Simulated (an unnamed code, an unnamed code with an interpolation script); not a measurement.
# Si3N4 (P6_3/m): what limits a Wannier interpolation of GW

Wanted: errors and cost of interpolated bands of Si3N4 (P6_3/m) under coarser or faulty settings.

Main program and level: unnamed code; maximally localised Wannier functions, LDA, plane waves, PAW; PAW set soft_1.

## (1) The structure

Symmetry: P6_3/m, No. 176, hexagonal system. The conventional cell has a = 7.604 Å, b = 7.604 Å, c = 2.906 Å, α = 90.00°, β = 90.00°, γ = 120.00°. Nearest to Si lie 4 N at 1.73 to 1.74 Å. Nearest to N lie 3 Si at 1.74 Å. Nearest to N lie 3 Si at 1.73 Å. Farther neighbours and most contacts between anions are not listed.

As a file:

```
Si N
1.0
     7.60440    0.00000    0.00000
    -3.80220    6.58560    0.00000
     0.00000    0.00000    2.90630
Si N
6 8
Cartesian
  5.1801 1.1496 0.7266
  1.5945 5.0609 2.1797
  4.0188 3.9113 0.7266
  -1.3779 5.4360 2.1797
  2.2077 1.5247 0.7266
  -0.2166 2.6743 2.1797
  -1.0237 2.1748 0.7266
  5.2091 0.2009 2.1797
  2.4306 4.6116 0.7266
  4.8259 4.4108 2.1797
  -1.4069 6.3847 0.7266
  1.3716 1.9740 2.1797
  3.8022 2.1952 0.7266
  0.0000 4.3904 2.1797
```

The cell and positions come from the Crystallography Open Database and are kept as given unless a step says otherwise.

## (2) Wannier model on 6×6×12

File input.yaml:

```yaml
crystal:
  lattice:
    - [7.6044, 0.0, 0.0]
    - [-3.8022, 6.58560358, 0.0]
    - [0.0, 0.0, 2.9063]
  atoms:
    - { symbol: Si, position: [0.768477, 0.174557, 0.25] }
    - { symbol: Si, position: [0.59392, 0.768477, 0.75] }
    - { symbol: Si, position: [0.825443, 0.59392, 0.25] }
    - { symbol: Si, position: [0.231523, 0.825443, 0.75] }
    - { symbol: Si, position: [0.40608, 0.231523, 0.25] }
    - { symbol: Si, position: [0.174557, 0.40608, 0.75] }
    - { symbol: "N", position: [0.0305, 0.33024, 0.25] }
    - { symbol: "N", position: [0.70026, 0.0305, 0.75] }
    - { symbol: "N", position: [0.66976, 0.70026, 0.25] }
    - { symbol: "N", position: [0.9695, 0.66976, 0.75] }
    - { symbol: "N", position: [0.29974, 0.9695, 0.25] }
    - { symbol: "N", position: [0.33024, 0.29974, 0.75] }
    - { symbol: "N", position: [0.66666667, 0.33333333, 0.25] }
    - { symbol: "N", position: [0.33333333, 0.66666667, 0.75] }
kpoints:
  mp_grid: { grid: [3, 3, 6] }
hamiltonian:
  xc: lda
  pseudopotentials: { kind: paw, paw: { folder: soft_1 }, xc_functional: pbe }
scf:
  occupations: { method: fixed }
  n_extra_bands: 77
output:
  wannier:
    kmesh: [6, 6, 12]
    projections:
      - { species: "N", l: p, shell: 2 }
      - { species: Si, l: s, shell: 3 }
      - { species: Si, l: p, shell: 3 }
    minimise: true
    write_hr: true
    seedname: w
    conv_tol: 1.0e-06
    max_iter: 20000
    stability_check: false
    disentanglement:
      window: [-1.97, 21.4]
      frozen_window: [-1.97, 15.17]
      conv_tol: 1.0e-08
```

Run with:

```console
$ dft run input.yaml --threads 3 --pin off --max-ram 92160MiB --backend cuda --events-out ev --progress --plain --runs-dir out --devices 1 --max-vram 13GiB
```

Numbers of over 12 decimals in the logs are rounded to 6 here.

What it wrote:

```text
scf.n_extra_bands = 77 over 32 filled bands (N_el = 64.0): the run solves 109 bands
GPUs: using 1 of 1 available (devices: 1).
Engine: dft, x86_64-unknown-linux-gnu
Pseudopotentials: kind: paw
Pseudopotential: Si, paw, valence charge 4, recommended cutoff 420 eV (normal), soft_1/Si.paw
Pseudopotential: N, paw, valence charge 5, recommended cutoff 420 eV (normal), soft_1/N.paw
Functional definition: SPW92
  exchange = slater_x
  correlation = pw_c
device memory: the entry about to start is reckoned to put 4.4 GiB on a device that reports 73.2 GiB free (of which the cap on the GPU budget leaves the run 13.0 GiB)
GPU FFT provider: cuFFT
GPU libraries: cuBLAS 13.8.2, cuFFT 12.4.0, cuSOLVER 12.3.4
Crystal: 14 atoms, lattice volume = 145.546 Å³
Basis set: ecut = 420 eV, 2823 PW (Γ)
Bands: 109, of which v1, the nominal top of the filled ones, is band 32 counted from 1 (31 counted from 0)
Symmetry: 12 space group operations
Space group: P63/m (ITA 176), of the structure as read, at distance tolerance 5.3e-5 Å
k-points: 12 of 54
Non-local potential: Si, projectors of the file, l = 0: 2, l = 1: 2, l = 2: 1
Non-local potential: N, projectors of the file, l = 0: 2, l = 1: 2, l = 2: 1
PAW form: soft (Blöchl's): semilocal exchange-correlation on the pseudo side does not see the compensation charge
PAW frozen core: Si, regenerated for the run's functional, and the local potential with it (the file was generated under x = pbe(κ = 0.804, μ = 0.219515), c = pbe(β = 0.066725))
PAW frozen core: N, regenerated for the run's functional, and the local potential with it (the file was generated under x = pbe(κ = 0.804, μ = 0.219515), c = pbe(β = 0.066725))
PAW one-centre angular grid: Si, 110 points (default); XC on 64 Gauss nodes
PAW one-centre angular grid: N, 110 points (default); XC on 64 Gauss nodes
Initial density: superposition of atomic densities (chi_scale 0.1, normalization cell, long waves kept (reshape's long-wave potential 0.02 eV rms))
Initial wavefunctions: pseudopotential atomic-orbital guess
GPU buffer pool allocated for 58320 grid points (all kernels)
GPU transforms: local potential and band sums: pruned to the plane-wave sphere, on 54×54×20
Functional: x = slater, c = lda
SCF iter   1: F=—  HF=-6672.207786 eV  |F-HF|=—  |Δ(HF+E_count)|=         —  Δρ=1.52e-1  dr2=3.51e1  ethr=3.10e-3  ⟨swp⟩=4.1  Hψ=4800  notcnv=0  defer=882
preconditioner: auto → Resta (q_TF=auto, 2.379 Å⁻¹)  ε∞=1.9  [insulator: Δε(μ)=6.075 eV  Ē_g=26.011 eV  n_scr=32 (ndim 8)  ℏωp=24.6 eV  f_vac=0.009  ε∞_Penn≈1.9]
SCF iter   2: F=—  HF=-6661.163805 eV  |F-HF|=—  |Δ(HF+E_count)|=    1.10e1  Δρ=5.09e-2  dr2=1.55e0  ethr=3.10e-3  ⟨swp⟩=2.8  Hψ=1985  notcnv=0  defer=885
SCF iter   3: F=—  HF=-6660.800677 eV  |F-HF|=—  |Δ(HF+E_count)|=   3.63e-1  Δρ=2.36e-2  dr2=4.08e-1  ethr=2.43e-3  ⟨swp⟩=1.0  Hψ=1512  notcnv=0  defer=861
SCF iter   4: F=—  HF=-6660.705629 eV  |F-HF|=—  |Δ(HF+E_count)|=   9.50e-2  Δρ=6.97e-3  dr2=3.83e-2  ethr=6.38e-4  ⟨swp⟩=1.9  Hψ=480  notcnv=0  defer=894
SCF iter   5: F=—  HF=-6660.697152 eV  |F-HF|=—  |Δ(HF+E_count)|=   8.48e-3  Δρ=1.16e-3  dr2=1.73e-3  ethr=5.98e-5  ⟨swp⟩=2.5  Hψ=768  notcnv=0  defer=894
SCF iter   6: F=—  HF=-6660.696903 eV  |F-HF|=—  |Δ(HF+E_count)|=   2.48e-4  Δρ=1.43e-4  dr2=3.05e-5  ethr=2.70e-6  ⟨swp⟩=2.2  Hψ=755  notcnv=0  defer=883
SCF iter   7: F=—  HF=-6660.696998 eV  |F-HF|=—  |Δ(HF+E_count)|=   9.48e-5  Δρ=2.52e-5  dr2=9.30e-7  ethr=4.77e-8  ⟨swp⟩=1.9  Hψ=1133  notcnv=0  defer=853
SCF iter   8: F=-6660.696998 eV  HF=-6660.696998 eV  |F-HF|=1.62e-8  |Δ(HF+E_count)|=   2.57e-7  Δρ=5.35e-6  dr2=8.33e-8  ethr=1.56e-10  ⟨swp⟩=14.1  Hψ=10531  notcnv=0
SCF 1 converged in 8 iterations: F = -6660.696998 eV  dr2 = 8.33e-8
[...]
device memory: the entry about to start is reckoned to put 5.4 GiB (of the 5.5 GiB reckoned in all, the device holds 0.1 GiB already) on a device that reports 73.2 GiB free (of which the cap on the GPU budget leaves the run 12.9 GiB)
NSCF: frozen V_eff on 12 k-points
[...]
device memory: the entry about to start is reckoned to put 4.3 GiB on a device that reports 73.3 GiB free (of which the cap on the GPU budget leaves the run 13.0 GiB)
NSCF: frozen V_eff on 59 k-points
the Wannier pass solved 59 of the 432 points of its mesh, and has the states at the others by symmetry: states obtained by the crystal's operations at points that were solved too leave a residual of 4.06e-13 eV (read by the count's bands and the next), within 8.33e-6 eV
SCF converged after 8 iterations
Free energy (F): -6660.696998 eV
Harris-Foulkes:  -6660.696998 eV  (|F-HF|=1.62e-8)
Internal energy: -6660.696998 eV  (E = F + TS)
E sigma→0 (E₀):  -6660.696998 eV
Fermi energy:    8.017500 eV
--- Per-component energies (eV) ---
  E_band       = 47.495308
  E_kinetic    = 1330.349358
  E_local      = -2036.435969  (includes V_loc(G=0)·N_el)
  E_nonlocal   = 422.714044
  E_hartree    = 711.825460
  E_xc         = -819.100556
  E_vxc        = -904.558457  (∫ρ·V_xc dr)
  E_paw        = -3866.250435  (= ΣΔE_a)
  E_vpaw       = -188.227656  (= ΣTr[D̂ρ^β])
  E_aug_tail   = 0.007131  (compensation charges beyond the density's cutoff)
  E_ewald      = -2404.952369
  E_core_change = 1.146337  (= ΣΔE_core)
  E_smearing   = -0.000000  (= −TS)
  E_closure    = -0.000000  (closes the sum)
  Σ components = -6660.696998   (vs F -6660.696998, Δ=0.00e0)
--- Band table (eV; the first three rows and the last of 12) ---
  k-point 0: bands = [... 28 lower, 6.7039, 7.5443, 7.6170, 7.8154, 12.1676, 12.6132, 12.7718, 12.7718, ... 73 higher]
  k-point 1: bands = [... 28 lower, 6.7300, 6.7300, 6.8508, 8.0175, 13.5359, 13.8384, 13.8384, 14.0167, ... 73 higher]
  k-point 2: bands = [... 28 lower, 6.2867, 6.5503, 6.5503, 7.6739, 12.9119, 12.9119, 13.8192, 13.8192, ... 73 higher]
  k-point 11: bands = [... 28 lower, 6.5827, 6.5827, 6.8822, 6.8822, 12.8919, 12.8919, 13.6687, 13.6687, ... 73 higher]
```

The job ended after 21 s (1 × NVIDIA H100 80GB HBM3 (shared by 6 runs) with 3 threads of AMD EPYC 7R13 (Zen 3), shared host; peak memory 1.8 GiB).

The run ended with an error after its SCF cycle had converged; no result of it is taken.

## (3) Wannier model on 6×6×12

Localised functions give a small Hamiltonian that interpolates between mesh points at no cost.

input.yaml, as its differences from that of step 2:

```diff
@@ -42,4 +42,4 @@
     disentanglement:
-      window: [-1.97, 21.4]
-      frozen_window: [-1.97, 15.17]
+      window: [-1.97, 26.47]
+      frozen_window: [-1.97, 16.17]
       conv_tol: 1.0e-08
```

What it wrote:

```text
[...]
GPUs: using 1 of 1 available (devices: 1).
[...]
GPU FFT provider: cuFFT
GPU libraries: cuBLAS 13.8.2, cuFFT 12.4.0, cuSOLVER 12.3.4
Crystal: 14 atoms, lattice volume = 145.546 Å³
Basis set: ecut = 420 eV, 2823 PW (Γ)
Bands: 109, of which v1, the nominal top of the filled ones, is band 32 counted from 1 (31 counted from 0)
Symmetry: 12 space group operations
[...]
k-points: 12 of 54
[...]
GPU buffer pool allocated for 58320 grid points (all kernels)
[...]
SCF iter   1: F=—  HF=-6672.207786 eV  |F-HF|=—  |Δ(HF+E_count)|=         —  Δρ=1.52e-1  dr2=3.51e1  ethr=3.10e-3  ⟨swp⟩=4.1  Hψ=4800  notcnv=0  defer=882
[...]
SCF iter   8: F=-6660.696998 eV  HF=-6660.696998 eV  |F-HF|=1.62e-8  |Δ(HF+E_count)|=   2.57e-7  Δρ=5.35e-6  dr2=8.33e-8  ethr=1.56e-10  ⟨swp⟩=14.1  Hψ=10531  notcnv=0
SCF 1 converged in 8 iterations: F = -6660.696998 eV  dr2 = 8.33e-8
[...]
NSCF: frozen V_eff on 12 k-points
[...]
SCF converged after 8 iterations
Free energy (F): -6660.696998 eV
[...]
Internal energy: -6660.696998 eV  (E = F + TS)
E sigma→0 (E₀):  -6660.696998 eV
Fermi energy:    8.017500 eV
[...]
--- Band table (eV; the first three rows and the last of 12) ---
  k-point 0: bands = [... 28 lower, 6.7039, 7.5443, 7.6170, 7.8154, 12.1676, 12.6132, 12.7718, 12.7718, ... 73 higher]
  k-point 1: bands = [... 28 lower, 6.7300, 6.7300, 6.8508, 8.0175, 13.5359, 13.8384, 13.8384, 14.0167, ... 73 higher]
  k-point 2: bands = [... 28 lower, 6.2867, 6.5503, 6.5503, 7.6739, 12.9119, 12.9119, 13.8192, 13.8192, ... 73 higher]
  k-point 11: bands = [... 28 lower, 6.5827, 6.5827, 6.8822, 6.8822, 12.8919, 12.8919, 13.6687, 13.6687, ... 73 higher]
Wannier search: line search 1 of at most 20000: gauge-dependent spread (as the search counts it) 26.4429154 Å², largest recent change 2.4e0 Å² against conv_tol 1.0e-6 Å², 0 stops escaped
[...]
```

The job ended after 41 s (1 × NVIDIA H100 80GB HBM3 (shared by 6 runs) with 3 threads; peak memory 2.1 GiB; 49 s of CPU time).

Numbers from this step:

```
gauge-invariant spread     : 58.70 Å²
diagonal spread            : 0.1125 Å²
off-diagonal spread        : 10.21 Å²
total spread               : 69.02 Å²
least projectability       : 0.1406
localisation steps         : 192
disentanglement steps      : 346
r.m.s. interpolation error : 9.16e-4 eV
r.m.s. error near the gap  : 0.001320 eV
```

Near the gap the model misses directly solved bands by 1.3 meV r.m.s. and by 20 meV at most in the window tested. This tests the starting bands, not the corrections carried with them.

Frozen up to 8.15 eV; above it the model need not follow the bands. The electronic bands at the labelled points (eV, zero at the valence-band top):

```
    point  band 29  band 30  band 31  band 32  band 33  band 34  band 35  band 36
        Γ    -1.31    -0.47    -0.40    -0.20     4.15     4.60     4.75     4.75
  halfway    -1.37    -0.57    -0.42    -0.22     4.30     4.62     4.78     4.87
        M    -1.38    -0.79    -0.34    -0.26     4.47     4.56     4.71     5.15
  halfway    -1.38    -0.90    -0.33    -0.27     4.53     4.60     4.71     5.23
        K    -1.16    -1.16    -0.29    -0.29     4.55     4.69     4.69     5.42
  halfway    -1.43    -0.63    -0.40    -0.23     4.34     4.67     4.69     4.96
        Γ    -1.31    -0.47    -0.40    -0.20     4.15     4.60     4.75     4.75
  halfway    -1.61    -1.35    -1.35    -0.08     5.53     5.53     6.29     6.56
        A    -1.65    -1.65    -1.38    -1.38     4.54     4.54     4.54     4.54
  halfway    -1.60    -1.60    -1.19    -1.19     4.59     4.59     4.97     4.97
        L    -1.53    -1.53    -1.07    -1.07     4.64     4.64     5.67     5.67
  halfway    -1.49    -1.49    -1.10    -1.10     4.74     4.74     5.71     5.71
        H    -1.43    -1.43    -1.14    -1.14     4.87     4.87     5.65     5.65
  halfway    -1.58    -1.58    -1.16    -1.16     4.62     4.62     5.08     5.08
        A    -1.65    -1.65    -1.38    -1.38     4.54     4.54     4.54     4.54
jump to L    -1.53    -1.53    -1.07    -1.07     4.64     4.64     5.67     5.67
  halfway    -1.51    -1.34    -0.98    -0.63     5.17     5.23     5.96     6.05
        M    -1.38    -0.79    -0.34    -0.26     4.47     4.56     4.71     5.15
jump to H    -1.43    -1.43    -1.14    -1.14     4.87     4.87     5.65     5.65
  halfway    -1.67    -1.33    -0.87    -0.87     5.09     5.54     5.54     6.15
        K    -1.16    -1.16    -0.29    -0.29     4.55     4.69     4.69     5.42
```

The same for Kohn-Sham, solved directly:

```
point  band 29  band 30  band 31  band 32  band 33  band 34  band 35  band 36
    Γ    -1.31    -0.47    -0.40    -0.20     4.15     4.60     4.75     4.75
    M    -1.38    -0.79    -0.34    -0.26     4.47     4.56     4.71     5.15
    K    -1.16    -1.16    -0.29    -0.29     4.55     4.69     4.69     5.42
    Γ    -1.31    -0.47    -0.40    -0.20     4.15     4.60     4.75     4.75
    A    -1.65    -1.65    -1.38    -1.38     4.54     4.54     4.54     4.54
    L    -1.53    -1.53    -1.07    -1.07     4.64     4.64     5.67     5.67
    H    -1.43    -1.43    -1.14    -1.14     4.87     4.87     5.65     5.65
    A    -1.65    -1.65    -1.38    -1.38     4.54     4.54     4.54     4.54
    L    -1.53    -1.53    -1.07    -1.07     4.64     4.64     5.67     5.67
    M    -1.38    -0.79    -0.34    -0.26     4.47     4.56     4.71     5.15
    H    -1.43    -1.43    -1.14    -1.14     4.87     4.87     5.65     5.65
    K    -1.16    -1.16    -0.29    -0.29     4.55     4.69     4.69     5.42
```

## (4) Wannier model on 3×3×6

input.yaml, as its differences from that of step 3:

```diff
@@ -30,3 +30,3 @@
   wannier:
-    kmesh: [6, 6, 12]
+    kmesh: [3, 3, 6]
     projections:
```

What it wrote:

```text
[...]
GPUs: using 1 of 1 available (devices: 1).
[...]
GPU FFT provider: cuFFT
GPU libraries: cuBLAS 13.8.2, cuFFT 12.4.0, cuSOLVER 12.3.4
Crystal: 14 atoms, lattice volume = 145.546 Å³
Basis set: ecut = 420 eV, 2823 PW (Γ)
Bands: 109, of which v1, the nominal top of the filled ones, is band 32 counted from 1 (31 counted from 0)
Symmetry: 12 space group operations
[...]
k-points: 12 of 54
[...]
GPU buffer pool allocated for 58320 grid points (all kernels)
[...]
SCF iter   1: F=—  HF=-6672.207786 eV  |F-HF|=—  |Δ(HF+E_count)|=         —  Δρ=1.52e-1  dr2=3.51e1  ethr=3.10e-3  ⟨swp⟩=4.1  Hψ=4800  notcnv=0  defer=882
[...]
SCF iter   8: F=-6660.696998 eV  HF=-6660.696998 eV  |F-HF|=1.62e-8  |Δ(HF+E_count)|=   2.57e-7  Δρ=5.35e-6  dr2=8.33e-8  ethr=1.56e-10  ⟨swp⟩=14.1  Hψ=10531  notcnv=0
SCF 1 converged in 8 iterations: F = -6660.696998 eV  dr2 = 8.33e-8
[...]
SCF converged after 8 iterations
Free energy (F): -6660.696998 eV
[...]
Internal energy: -6660.696998 eV  (E = F + TS)
E sigma→0 (E₀):  -6660.696998 eV
Fermi energy:    8.017500 eV
[...]
--- Band table (eV; the first three rows and the last of 12) ---
  k-point 0: bands = [... 28 lower, 6.7039, 7.5443, 7.6170, 7.8154, 12.1676, 12.6132, 12.7718, 12.7718, ... 73 higher]
  k-point 1: bands = [... 28 lower, 6.7300, 6.7300, 6.8508, 8.0175, 13.5359, 13.8384, 13.8384, 14.0167, ... 73 higher]
  k-point 2: bands = [... 28 lower, 6.2867, 6.5503, 6.5503, 7.6739, 12.9119, 12.9119, 13.8192, 13.8192, ... 73 higher]
  k-point 11: bands = [... 28 lower, 6.5827, 6.5827, 6.8822, 6.8822, 12.8919, 12.8919, 13.6687, 13.6687, ... 73 higher]
[...]
WARN: <dir> 168 periodic images of 156 elements of H(R) lie 4.88e-4 to 1.95e-3 Å beyond their element's nearest image, near the 9.77e-4 Å window within which an element is shared among its images; whether they share it moves the interpolated H(k) by 3.7e-3 eV (Frobenius norm, root mean square over the Brillouin zone); at the model's own mesh points H(k) does not change
```

It took 34 s on 1 × NVIDIA H100 80GB HBM3 (shared by 6 runs) with 3 threads; peak memory 1.1 GiB; 28 s of CPU time.

This step gave:

| Item | Value |
| --- | --- |
| gauge-invariant spread | 55.21 Å² |
| diagonal spread | 0.05447 Å² |
| off-diagonal spread | 4.512 Å² |
| total spread | 59.78 Å² |
| least projectability | 0.1408 |
| localisation steps | 2847 |
| disentanglement steps | 109 |
| r.m.s. interpolation error | 0.005961 eV |
| r.m.s. error near the gap | 0.008421 eV |

Near the gap the model misses directly solved bands by 8.4 meV r.m.s. and by 80 meV at most in the window tested. This tests the starting bands, not the corrections carried with them.

Frozen up to 8.15 eV; above it the model need not follow the bands. The electronic bands at the labelled points (eV, zero at the valence-band top; v1 is the highest filled band, c1 the lowest empty one):

```csv
point,v4,v3,v2,v1,c1,c2,c3,c4
Γ,-1.31,-0.47,-0.40,-0.20,4.15,4.60,4.75,4.75
halfway,-1.37,-0.57,-0.42,-0.22,4.30,4.61,4.78,4.88
M,-1.38,-0.80,-0.34,-0.26,4.47,4.56,4.71,5.13
halfway,-1.38,-0.91,-0.33,-0.27,4.53,4.60,4.71,5.22
K,-1.16,-1.16,-0.29,-0.29,4.55,4.69,4.69,5.42
halfway,-1.44,-0.63,-0.40,-0.23,4.34,4.67,4.69,4.97
Γ,-1.31,-0.47,-0.40,-0.20,4.15,4.60,4.75,4.75
halfway,-1.61,-1.35,-1.35,-0.08,5.53,5.53,6.22,6.58
A,-1.65,-1.65,-1.38,-1.38,4.54,4.54,4.54,4.54
halfway,-1.60,-1.60,-1.19,-1.19,4.59,4.59,4.97,4.97
L,-1.53,-1.53,-1.08,-1.08,4.64,4.64,5.68,5.68
halfway,-1.49,-1.49,-1.10,-1.10,4.74,4.74,5.71,5.71
H,-1.43,-1.43,-1.14,-1.14,4.87,4.87,5.65,5.65
halfway,-1.58,-1.58,-1.16,-1.16,4.62,4.62,5.07,5.07
A,-1.65,-1.65,-1.38,-1.38,4.54,4.54,4.54,4.54
jump to L,-1.53,-1.53,-1.08,-1.08,4.64,4.64,5.68,5.68
halfway,-1.51,-1.34,-0.98,-0.62,5.17,5.23,5.95,6.06
M,-1.38,-0.80,-0.34,-0.26,4.47,4.56,4.71,5.13
jump to H,-1.43,-1.43,-1.14,-1.14,4.87,4.87,5.65,5.65
halfway,-1.67,-1.33,-0.88,-0.88,5.08,5.53,5.53,6.15
K,-1.16,-1.16,-0.29,-0.29,4.55,4.69,4.69,5.42
```

The same for Kohn-Sham, solved directly:

| point | v4 | v3 | v2 | v1 | c1 | c2 | c3 | c4 |
| --- | --- | --- | --- | --- | --- | --- | --- | --- |
| Γ | -1.31 | -0.47 | -0.40 | -0.20 | 4.15 | 4.60 | 4.75 | 4.75 |
| M | -1.38 | -0.79 | -0.34 | -0.26 | 4.47 | 4.56 | 4.71 | 5.15 |
| K | -1.16 | -1.16 | -0.29 | -0.29 | 4.55 | 4.69 | 4.69 | 5.42 |
| Γ | -1.31 | -0.47 | -0.40 | -0.20 | 4.15 | 4.60 | 4.75 | 4.75 |
| A | -1.65 | -1.65 | -1.38 | -1.38 | 4.54 | 4.54 | 4.54 | 4.54 |
| L | -1.53 | -1.53 | -1.07 | -1.07 | 4.64 | 4.64 | 5.67 | 5.67 |
| H | -1.43 | -1.43 | -1.14 | -1.14 | 4.87 | 4.87 | 5.65 | 5.65 |
| A | -1.65 | -1.65 | -1.38 | -1.38 | 4.54 | 4.54 | 4.54 | 4.54 |
| L | -1.53 | -1.53 | -1.07 | -1.07 | 4.64 | 4.64 | 5.67 | 5.67 |
| M | -1.38 | -0.79 | -0.34 | -0.26 | 4.47 | 4.56 | 4.71 | 5.15 |
| H | -1.43 | -1.43 | -1.14 | -1.14 | 4.87 | 4.87 | 5.65 | 5.65 |
| K | -1.16 | -1.16 | -0.29 | -0.29 | 4.55 | 4.69 | 4.69 | 5.42 |

(Continued in part 2 of 2.)

[Paths, hosts, dates, memory and timing lines, banners, echoed tables and standing remarks are left out of the program output.]

[Logs are printed without paths, hosts, clocks, repeated set-up lines and the standing remarks that a program may print on its own settings, such as how far it seeks lower states.]

[Runs of the session that timed out or met a known fault of the program may be left out.]

[Hosts, paths, dates, database ids (printed as entryN), source tags and the programs' standing remarks are cut or masked in the printed files.]
